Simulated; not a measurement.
System: Os(0001).

The cell holds 7 atoms: 7 Os. Its edges and angles: a = 2.740 Å, b = 2.740 Å, c = 30.979 Å, α = 90.0°, β = 90.0°, γ = 60.0°. Vacuum lies along c.

```
Os
1.0
     2.74000    0.00000    0.00000
     1.37000    2.37291    0.00000
     0.00000    0.00000   30.97938
Os
7
Direct
  0.00000 0.00000 0.29052
  0.66667 0.66667 0.36034
  0.00000 0.00000 0.43017
  0.66667 0.66667 0.50000
  0.00000 0.00000 0.56983
  0.66667 0.66667 0.63966
  0.00000 0.00000 0.70948
```

Level of theory: plane-wave DFT, PBE, built-in PAW. Settings: cutoff 420 eV, 24×24×1 k-mesh, Fermi-Dirac occupations, smearing width 0.1 eV, metal Os, face 0001, 7 layers. The atoms are held at bulk positions with the tabulated experimental lattice constant.

Running mean over 2.16323 Å of the planar mean; the ramp of the sawtooth is left out.

**Question.** Predict the electron's electrostatic potential energy less the Fermi level against z.

In the vacuum the potential turns flat, and its height over the Fermi level, 5.37 eV, is the work function of the face beside that plateau.

The electron's electrostatic potential energy less the Fermi level by z:

| z (Å) | electron's electrostatic potential energy less the Fermi level (eV) |
| --- | --- |
| 4 | 5.37 |
| 5 | 5.36 |
| 6 | 5.27 |
| 7 | 4.03 |
| 8 | -5.09 |
| 9 | -12.3 |
| 10 | -12.8 |
| 11 | -13.0 |
| 12 | -13.1 |
| 13 | -13.0 |
| 14 | -13.0 |
| 15 | -13.0 |
| 16 | -13.0 |
| 17 | -13.0 |
| 18 | -13.0 |
| 19 | -13.1 |
| 20 | -13.0 |
| 21 | -12.8 |
| 22 | -12.2 |
| 23 | -4.83 |
| 24 | 4.10 |
| 25 | 5.28 |
| 26 | 5.36 |
| 27 | 5.37 |

Measured cost of this study's runs, whether or not they are used above (PBE, Os, 7 atoms, k-mesh 24×24×1, cutoff 420 eV), all on 4 threads of Arm Neoverse V1, shared host:

| run | runs | wall time |
| --- | --- | --- |
| SCF | 8 | 30 to 36 s each |
| SCF (altered settings) | 1 | 62 s |

[Logs are printed without paths, hosts, clocks, repeated set-up lines and the standing remarks that a program may print on its own settings, such as how far it seeks lower states.]

[Hosts, paths, dates, database ids (printed as entryN), source tags and the programs' standing remarks are cut or masked in the printed files.]

[Maps of the electrostatic potential energy from the program leave out the sawtooth potential of an applied field or a dipole correction, so their vacuum need not be flat; planar profiles and work functions include it.]
